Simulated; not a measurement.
# Stack of 1T-SnBr2 under TiSi2P4, upper layer turned by 180° in a perpendicular field

Aim: how the stack of 1T-SnBr2 under TiSi2P4, upper layer turned by 180° screens a field along its normal, and what the field does to its bands. A positive field points along +c.

Calculated with an electronic-structure code; plane-wave DFT, PBE-D4, built-in PAW, in the first sound run; inputs show where later runs differ.

### Step 1. The starting structure

The cell holds 10 atoms: 2 Br, 1 Sn, 4 P, 2 Si and 1 Ti. Cell: a = 3.507 Å, b = 3.507 Å, c = 60.377 Å, α = 90.0°, β = 90.0°, γ = 120.0°. Regions: layer 1: 1T-SnBr2, 3 atoms (2 Br and 1 Sn); layer 2: TiSi2P4, 7 atoms (4 P, 2 Si and 1 Ti). Vacuum lies along c.

### Step 2. Relaxation

The starting cell is a guess, so the in-plane lattice and the atoms are relaxed first, with the slab cut off from its images along the normal.

input.yaml

```yaml
crystal:
  lattice:
    - [3.5071765, 0.0, 0.0]
    - [-1.75358825, 3.0373039446, 0.0]
    - [0.0, 0.0, 60.3772263907]
  atoms:
    - { symbol: Br, position: [0.6666666667, 0.3333333333, 0.378453953] }
    - { symbol: Sn, position: [0.0, 0.0, 0.4035190222] }
    - { symbol: Br, position: [0.3333333333, 0.6666666667, 0.4285840914] }
    - { symbol: P, position: [0.3333333333, 0.6666666667, 0.4815842073] }
    - { symbol: Si, position: [0.0, 0.0, 0.4922577308] }
    - { symbol: P, position: [0.0, 0.0, 0.5272046822] }
    - { symbol: Ti, position: [0.3333333333, 0.6666666667, 0.5515651272] }
    - { symbol: P, position: [0.0, 0.0, 0.5759255721] }
    - { symbol: Si, position: [0.0, 0.0, 0.6108725236] }
    - { symbol: P, position: [0.3333333333, 0.6666666667, 0.621546047] }
  periodic: [true, true, false]
kpoints:
  mp_grid: { grid: [12, 12, 1] }
hamiltonian:
  xc: pbe
  dispersion: d4
scf:
  occupations: { method: fermi_dirac, width: 0.05 }
  convergence: { dr2_threshold: 1.0e-09 }
relax:
  f_tol: 0.004
  max_steps: 90
  cell: {}
output:
  write_potential: true
  write_density: true
  volumetric_format: npy
```

Started as:

```console
$ dft run input.yaml --threads 4 --pin off --max-ram 12288MiB --backend cpu --events-out ev --progress --plain --runs-dir out
```

Numbers of over 12 decimals in the logs are rounded to 6 here.

Log:

```text
Warning: relax.cell: scf.convergence.dr2_threshold = 1e-9 eV is looser than the 1.64212914517e-10 eV advised for a relaxation that steers and ends on the stress (1e-10 eV for each atom of the cell: 10, times the square of relax.cell.stress_2d_tol = 0.05 N/m over 24.7 Å (the atoms' height at the walk's start and 5 Å past either face), 2.026e-2 GPa, over a crystal's default 0.05). What an SCF threshold leaves in a stress goes as its square root, and in the free energy as the threshold itself, and one threshold admits the most on a small cell: [figures from the program's tests cut] Set scf.convergence.dr2_threshold to 1.64212914517e-10 eV or tighter. [rest of the remark cut]
Engine: dft, x86_64-unknown-linux-gnu
Pseudopotentials: kind: paw
Pseudopotential: Br, paw, valence charge 7, recommended cutoff 420 eV (normal), Br.paw
Pseudopotential: Sn, paw, valence charge 14, recommended cutoff 420 eV (normal), Sn.paw
Pseudopotential: P, paw, valence charge 5, recommended cutoff 420 eV (normal), P.paw
Pseudopotential: Si, paw, valence charge 4, recommended cutoff 420 eV (normal), Si.paw
Pseudopotential: Ti, paw, valence charge 12, recommended cutoff 420 eV (normal), Ti.paw
Functional definition: PBE
  parameter kappa = 0.804
  parameter beta = 0.066725
  exchange = pbe_x(kappa = kappa, mu = beta*pi^2/3)
  correlation = pbe_c(beta = beta)
Crystal: 10 atoms, lattice volume = 643.160 Å³
Basis set: ecut = 420 eV, 12519 PW (Γ), exchange–correlation on 48×48×810 points (8 copies of the dense FFT grid, shifted against one another)
Bands: 44, of which v1, the nominal top of the filled ones, is band 34 counted from 1 (33 counted from 0)
Symmetry: 6 space group operations
Space group: P3m1 (ITA 156), of the structure as read, at distance tolerance 8.6e-5 Å
k-points: 19 of 144 (time reversal used)
Non-local potential: Br, projectors of the file, l = 0: 2, l = 1: 2, l = 2: 2
Non-local potential: Sn, projectors of the file, l = 0: 2, l = 1: 2, l = 2: 2, l = 3: 2
Non-local potential: P, projectors of the file, l = 0: 2, l = 1: 2, l = 2: 2
Non-local potential: Si, projectors of the file, l = 0: 2, l = 1: 2, l = 2: 2
Non-local potential: Ti, projectors of the file, l = 0: 3, l = 1: 2, l = 2: 3, l = 3: 1
PAW form: soft (Blöchl's): semilocal exchange-correlation on the pseudo side does not see the compensation charge
PAW one-centre angular grid: Br, 110 points (default); XC on 64 Gauss nodes
PAW one-centre angular grid: Sn, 590 points (default); XC on 64 Gauss nodes
PAW one-centre angular grid: P, 110 points (default); XC on 64 Gauss nodes
PAW one-centre angular grid: Si, 110 points (default); XC on 64 Gauss nodes
PAW one-centre angular grid: Ti, 590 points (default); XC on 64 Gauss nodes
Initial density: superposition of atomic densities (neutral atoms: chi_scale 0, normalization atom), corrected by the library's trained network
Initial wavefunctions: pseudopotential atomic-orbital guess
Functional: x = pbe(κ = 0.804, μ = 0.219515), c = pbe(β = 0.066725)
SCF iter   1: F=—  HF=-18386.710568 eV  |F-HF|=—  |Δ(HF+E_count)|=         —  Δρ=7.98e-3  dr2=1.85e1  ethr=1.77e-3  ⟨swp⟩=14.6  Hψ=6552  notcnv=0  defer=26
preconditioner: auto → LDOS  [metal: Δε(μ)=0.050 eV  Ē_g=8.856 eV  σ=0.050 eV  W_gap=0.23  n_scr=36 (ndim 8)  ℏωp=10.3 eV  f_vac=0.691  D(μ)=5.48/eV (n_scr^D=22)  β→1.0]
SCF iter   2: F=—  HF=-18386.493017 eV  |F-HF|=—  |Δ(HF+E_count)|=   2.18e-1  Δρ=2.73e-3  dr2=1.02e0  ethr=1.77e-3  ⟨swp⟩=3.6  Hψ=1457  notcnv=0  defer=44
SCF iter   3: F=—  HF=-18386.483212 eV  |F-HF|=—  |Δ(HF+E_count)|=   9.80e-3  Δρ=1.79e-3  dr2=1.23e-1  ethr=1.49e-3  ⟨swp⟩=3.3  Hψ=1437  notcnv=0  defer=44
SCF iter   4: F=—  HF=-18386.467817 eV  |F-HF|=—  |Δ(HF+E_count)|=   1.54e-2  Δρ=5.13e-4  dr2=1.80e-2  ethr=1.82e-4  ⟨swp⟩=3.6  Hψ=1748  notcnv=0  defer=46
SCF iter   5: F=—  HF=-18386.467152 eV  |F-HF|=—  |Δ(HF+E_count)|=   6.65e-4  Δρ=2.25e-4  dr2=2.23e-3  ethr=2.64e-5  ⟨swp⟩=2.4  Hψ=1296  notcnv=0  defer=46
SCF iter   6: F=—  HF=-18386.467143 eV  |F-HF|=—  |Δ(HF+E_count)|=   9.36e-6  Δρ=8.38e-5  dr2=1.31e-4  ethr=3.27e-6  ⟨swp⟩=2.8  Hψ=1396  notcnv=0  defer=46
SCF iter   7: F=—  HF=-18386.467122 eV  |F-HF|=—  |Δ(HF+E_count)|=   2.14e-5  Δρ=4.21e-5  dr2=2.16e-5  ethr=1.93e-7  ⟨swp⟩=3.2  Hψ=1650  notcnv=0  defer=46
SCF iter   8: F=—  HF=-18386.467030 eV  |F-HF|=—  |Δ(HF+E_count)|=   9.15e-5  Δρ=2.37e-5  dr2=6.37e-6  ethr=3.18e-8  ⟨swp⟩=3.0  Hψ=1594  notcnv=0  defer=46
SCF iter   9: F=—  HF=-18386.467195 eV  |F-HF|=—  |Δ(HF+E_count)|=   1.64e-4  Δρ=6.82e-6  dr2=1.04e-6  ethr=9.37e-9  ⟨swp⟩=2.6  Hψ=1339  notcnv=0  defer=46
SCF iter  10: F=—  HF=-18386.467195 eV  |F-HF|=—  |Δ(HF+E_count)|=   3.03e-7  Δρ=2.11e-6  dr2=1.44e-7  ethr=1.54e-9  ⟨swp⟩=2.8  Hψ=1441  notcnv=0  defer=46
SCF iter  11: F=—  HF=-18386.467195 eV  |F-HF|=—  |Δ(HF+E_count)|=   6.19e-8  Δρ=8.14e-7  dr2=8.55e-9  ethr=2.12e-10  ⟨swp⟩=3.3  Hψ=1639  notcnv=0  defer=46
SCF iter  12: F=—  HF=-18386.467195 eV  |F-HF|=—  |Δ(HF+E_count)|=   1.45e-8  Δρ=2.47e-7  dr2=1.89e-9  ethr=1.47e-12  ⟨swp⟩=14.4  Hψ=7971  notcnv=0
SCF iter  13: F=-18386.467195 eV  HF=-18386.467195 eV  |F-HF|=3.26e-9  |Δ(HF+E_count)|=   1.09e-9  Δρ=7.10e-8  dr2=1.24e-10  ethr=1.47e-12  ⟨swp⟩=11.5  Hψ=6301  notcnv=0
SCF 1 converged in 13 iterations: F = -18386.467195 eV  dr2 = 1.24e-10
  greatest PAW one-centre occupation: 0.999 electrons in one spin orbital (limit 2), on the Ti atom at site 6 (counted from 0), in its partial waves of l = 0
relax step   1: F+E_penalty+E_count = -18386.46719506 eV  Δ(F+E_penalty+E_count) = +0.000e0 eV  max|allowed force component| = 5.809e0 eV/Å  Δτ_max = 0.0000 Å  P = +39.898 N/m  Ω = 643.160 Å³  fix = [c, alpha, beta]  reactions: c +0.000 N/m  (13 SCF iters, accepted)
Crystal: 10 atoms, lattice volume = 656.780 Å³
Basis set: ecut = 420 eV, 12699 PW (Γ), exchange–correlation on 48×48×810 points (8 copies of the dense FFT grid, shifted against one another)
Initial density: handed on by an earlier stage of this run
Initial wavefunctions: those handed on with the density
iter 1 solved again at ethr=1.27e-3 eV; its pass at ethr=3.10e-3 eV (dr2=8.65e-1 eV) is discarded
SCF iter   1: F=—  HF=-18389.287738 eV  |F-HF|=—  |Δ(HF+E_count)|=         —  Δρ=3.57e-3  dr2=8.82e-1  ethr=1.27e-3  ⟨swp⟩=2.7  Hψ=6491  notcnv=0  defer=2
preconditioner: auto → LDOS  [insulator: Δε(μ)=0.129 eV  Ē_g=8.682 eV  σ=0.050 eV  W_gap=0.52  n_scr=34 (ndim 8)  ℏωp=10.2 eV  f_vac=0.687  D(μ)=0.89/eV (n_scr^D=8)  ε∞_Penn≈2.4  β→1.0]
[...]
relax step   8: F+E_penalty+E_count = -18391.46981345 eV  Δ(F+E_penalty+E_count) = -3.412e-2 eV  max|allowed force component| = 1.265e-1 eV/Å  Δτ_max = 0.2000 Å  P = -0.047 N/m  Ω = 680.733 Å³  energy of the carried Pulay correction = -2.584e-3 eV  fix = [c, alpha, beta]  reactions: c -0.000 N/m  (14 SCF iters, accepted)
relax step   9: F+E_penalty+E_count = -18391.47425892 eV  Δ(F+E_penalty+E_count) = -4.445e-3 eV  max|allowed force component| = 2.786e-2 eV/Å  Δτ_max = 0.0769 Å  P = +0.042 N/m  Ω = 681.257 Å³  energy of the carried Pulay correction = -2.619e-3 eV  fix = [c, alpha, beta]  reactions: c +0.000 N/m  (14 SCF iters, accepted)
relax step  10: F+E_penalty+E_count = -18391.47448956 eV  Δ(F+E_penalty+E_count) = -2.306e-4 eV  max|allowed force component| = 2.014e-3 eV/Å  Δτ_max = 0.0169 Å  P = -0.004 N/m  Ω = 681.186 Å³  energy of the carried Pulay correction = -2.614e-3 eV  fix = [c, alpha, beta]  reactions: c -0.000 N/m  (11 SCF iters, accepted)
relax step  11: F+E_penalty+E_count = -18391.47451742 eV  Δ(F+E_penalty+E_count) = -2.786e-5 eV  max|allowed force component| = 1.126e-3 eV/Å  Δτ_max = 0.0082 Å  P = -0.003 N/m  Ω = 681.129 Å³  energy of the carried Pulay correction = -2.610e-3 eV  fix = [c, alpha, beta]  reactions: c -0.000 N/m  (11 SCF iters, accepted)
Basis set: ecut = 420 eV, 13125 PW (Γ), exchange–correlation on 50×50×810 points (8 copies of the dense FFT grid, shifted against one another)
Initial wavefunctions: pseudopotential atomic-orbital guess (no wavefunctions were taken with the density)
iter 1 solved again at ethr=4.28e-7 eV; its pass at ethr=3.10e-3 eV (dr2=2.91e-4 eV) is discarded
SCF iter   1: F=—  HF=-18391.475832 eV  |F-HF|=—  |Δ(HF+E_count)|=         —  Δρ=5.68e-5  dr2=9.58e-7  ethr=4.28e-7  ⟨swp⟩=5.5  Hψ=9180  notcnv=0
SCF iter   2: F=—  HF=-18391.476691 eV  |F-HF|=—  |Δ(HF+E_count)|=   8.58e-4  Δρ=6.08e-6  dr2=2.37e-7  ethr=1.41e-9  ⟨swp⟩=4.2  Hψ=2549  notcnv=0
SCF iter   3: F=—  HF=-18391.476689 eV  |F-HF|=—  |Δ(HF+E_count)|=   1.59e-6  Δρ=5.75e-6  dr2=1.01e-6  ethr=3.48e-10  ⟨swp⟩=2.7  Hψ=1645  notcnv=0  recentre
SCF iter   4: F=—  HF=-18391.476690 eV  |F-HF|=—  |Δ(HF+E_count)|=   1.50e-6  Δρ=2.45e-6  dr2=3.21e-7  ethr=3.48e-10  ⟨swp⟩=2.7  Hψ=1622  notcnv=0
SCF iter   5: F=—  HF=-18391.476690 eV  |F-HF|=—  |Δ(HF+E_count)|=   2.27e-9  Δρ=1.20e-6  dr2=2.47e-8  ethr=3.48e-10  ⟨swp⟩=2.2  Hψ=940  notcnv=0
SCF iter   6: F=-18391.476690 eV  HF=-18391.476690 eV  |F-HF|=1.73e-8  |Δ(HF+E_count)|=   3.63e-9  Δρ=2.80e-7  dr2=3.16e-10  ethr=1.47e-12  ⟨swp⟩=15.4  Hψ=8771  notcnv=0
SCF 12 converged in 6 iterations: F = -18391.476690 eV  dr2 = 3.16e-10
relax step  12: F+E_penalty+E_count = -18391.47669045 eV  Δ(F+E_penalty+E_count) = -2.173e-3 eV  max|allowed force component| = 1.340e-3 eV/Å  Δτ_max = 0.0000 Å  P = +0.004 N/m  Ω = 681.129 Å³  fix = [c, alpha, beta]  reactions: c +0.000 N/m  stress off target by 4.38e-3 N/m on what of the cell is left free  SCF on the basis re-selected at this cell (its energy is not comparable with the rows above)  (6 SCF iters)
basis re-selected at this cell: Δ(F+E_penalty+E_count) = -2.173e-3 eV, ΔP = +0.008 N/m vs the last step (what re-selecting the basis moved, of the pressure what is left beyond the Pulay correction that the steps carried, after the strain that the cell walked since its last selection, with what the two solves' SCF thresholds leave and, on support functions, any second-order correction that the steps lacked; it is no measure of the basis error at this ecutwfc). The dense FFT grid was sized anew with the basis: this SCF ran on 25×25×405 points, the steps before it on 24×24×405, so part of this shift can come from that change (see relax.cell in the input reference). [rest of the remark cut]
WARN: The output density's exchange-correlation potential varies sharply where the density is thin. Do not read a vacuum level from v_tot or v_xc, or from such a field of the output density. On a cell that repeats whose density bears no net charge and no dipole along the vacuum's axis use v_es (v_loc + v_h of the components); under efield.dipole_correction with no amplitude use v_es + v_field, which holds any externa [...]
SCF converged after 6 iterations
Free energy (F): -18391.476690 eV
Harris-Foulkes:  -18391.476690 eV  (|F-HF|=1.73e-8)
Internal energy: -18391.472993 eV  (E = F + TS)
E sigma→0 (E₀):  -18391.474842 eV
Entropy (-TS):   -0.003697 eV (-0.370 meV/atom)
Fermi energy:    -5.633972 eV
--- Per-component energies (eV) ---
  E_band       = -1174.069174
  E_kinetic    = 1087.246231
  E_local      = -323845.434258  (includes V_loc(G=0)·N_el)
  E_nonlocal   = 301.811960
  E_hartree    = 161310.412765
  E_xc         = -1366.817729
  E_vxc        = -762.941143  (∫ρ·V_xc dr)
  E_paw        = -12974.869050  (= ΣΔE_a)
  E_vpaw       = -575.581769  (= ΣTr[D̂ρ^β])
  E_aug_tail   = 0.000144  (compensation charges beyond the density's cutoff)
  E_ewald      = 157099.203910
  E_disp       = -3.026965  (pairwise vdW)
  E_smearing   = -0.003697  (= −TS)
  E_closure    = -0.000000  (closes the sum)
  Σ components = -18391.476690   (vs F -18391.476690, Δ=0.00e0)
--- Forces (eV/Å), atoms counted from 1 ---
  atom   1  Br    -0.00000000     0.00000000     0.00004389
  atom   2  Sn     0.00000000    -0.00000000     0.00014133
  atom   3  Br     0.00000000    -0.00000000    -0.00051818
  atom   4  P     -0.00000000     0.00000000     0.00133984
  atom   5  Si     0.00000000    -0.00000000    -0.00102065
  atom   6  P     -0.00000000     0.00000000     0.00026344
  atom   7  Ti    -0.00000000     0.00000000     0.00004676
  atom   8  P      0.00000000     0.00000000    -0.00008537
  atom   9  Si     0.00000000    -0.00000000     0.00040746
  atom  10  P      0.00000000     0.00000000    -0.00061836
  max |Σ_I F_I| component: 1.51e-7 eV/Å
--- 2D stress c σ (N/m, compression-positive) ---
        0.004381      -0.000000      -0.000000
       -0.000000       0.004381       0.000000
       -0.000000       0.000000       0.000000
  P = ½ c Tr σ = 0.0044 N/m
--- Band table (eV; the first three rows and the last of 19) ---
  k-point 0: bands = [... 30 lower, -6.5369, -5.9104, -5.7804, -5.7804, -4.7461, -3.2253, -3.1258, -3.0782, ... 6 higher]
  k-point 1: bands = [... 30 lower, -6.3646, -5.9596, -5.8799, -5.8180, -4.7198, -3.2488, -3.1104, -2.9096, ... 6 higher]
  k-point 2: bands = [... 30 lower, -6.4703, -6.2164, -6.1250, -5.8535, -4.8676, -3.4793, -3.4303, -2.8390, ... 6 higher]
  k-point 18: bands = [... 30 lower, -7.9131, -6.8808, -6.8009, -6.1021, -4.6920, -4.0967, -4.0078, -3.9550, ... 6 higher]
  the weakly bound empty levels are not read free of the cell's end (no_gap_told)
--- Relaxed structure (11 steps of the walk, 11 accepted, 1 SCFs on fresh bases) ---
  F+E_penalty+E_count = -18391.47669045 eV   max|allowed force component| = 1.340e-3 eV/Å   (the final SCF, on the basis selected at the relaxed cell)
  cell:  # Å, volume = 681.1289 Å³
    - [3.609215, 0, 0]
    - [-1.804608, 3.125672, 0]
    - [0, 0, 60.3772263907]
  atoms:
    - { symbol: Br, position: [0.666667, 0.333333, 0.353994] }
    - { symbol: Sn, position: [-4.670429728554947e-17, -4.2685693445848104e-17, 0.388255] }
    - { symbol: Br, position: [0.333333, 0.666667, 0.422611] }
    - { symbol: P, position: [0.333333, 0.666667, 0.481889] }
    - { symbol: Si, position: [7.355749778735138e-18, -2.723996571319536e-17, 0.497989] }
    - { symbol: P, position: [1.3114815331076469e-17, -2.559451841252641e-17, 0.535173] }
    - { symbol: Ti, position: [0.333333, 0.666667, 0.558089] }
    - { symbol: P, position: [5.682678123824499e-18, -2.7717986186026973e-17, 0.581007] }
    - { symbol: Si, position: [1.1456914686283812e-17, -2.6068204311038613e-17, 0.618197] }
    - { symbol: P, position: [0.333333, 0.666667, 0.634311] }
```

It took 3.2 min on 4 threads of Intel Xeon Platinum 8488C (Sapphire Rapids), shared host; peak memory 1.4 GiB; 12 min of CPU time.

Relaxation path:

```
step  energy less that of the first step (eV)  largest force component (eV/Å)  volume (Å³)
   1                                   0.0000                          5.8090       643.16
   2                                  -2.7371                          3.3227       656.78
   3                                  -4.0043                          1.7508       666.68
   4                                  -4.4818                          0.8959       678.83
   5                                  -4.7309                          0.4319       686.12
   6                                  -4.8804                          0.1879       685.67
   7                                  -4.9685                          0.0897       682.70
   8                                  -5.0026                          0.1265       680.73
   9                                  -5.0071                          0.0279       681.26
  10                                  -5.0073                          0.0020       681.19
  11                                  -5.0073                          0.0011       681.13
 12*                                  -5.0095                          0.0013       681.13
```

Relaxation steps marked * repeat the geometry before them on a plane-wave basis chosen anew for their cell, so energy and pressure can jump there.

Forces are held to the 6 operations that the run works with; a distortion that breaks them can't arise in this run.

```
cell as run  before  after  change
      a (Å)   3.507  3.609  +2.9 %
      b (Å)   3.507  3.609  +2.9 %
```

The atoms that moved most (Å, along periodic axes as changes of fractional coordinates times the final cell, across vacuum about the mean position):

```
atom     dx     dy      dz  length
 Br1  0.000  0.000  -1.477   1.477
 Sn2  0.000  0.000  -0.922   0.922
 P10  0.000  0.000   0.771   0.771
  P6  0.000  0.000   0.481   0.481
 Si9  0.000  0.000   0.442   0.442
 Ti7  0.000  0.000   0.394   0.394
 Br3  0.000  0.000  -0.361   0.361
 Si5  0.000  0.000   0.346   0.346
```

This step gave:

```yaml
energy_at_zero_smearing: -18391.4748 eV
```

The lattice constant a goes from 3.507 to 3.609 Å.

(Part 1 of 5 ends here.)

[Logs are printed without paths, hosts, clocks, repeated set-up lines and the standing remarks that a program may print on its own settings, such as how far it seeks lower states.]

[Hosts, paths, dates, database ids (printed as entryN), source tags and the programs' standing remarks are cut or masked in the printed files.]

[Maps of the electrostatic potential energy from the program leave out the sawtooth potential of an applied field or a dipole correction, so their vacuum need not be flat; planar profiles and work functions include it.]
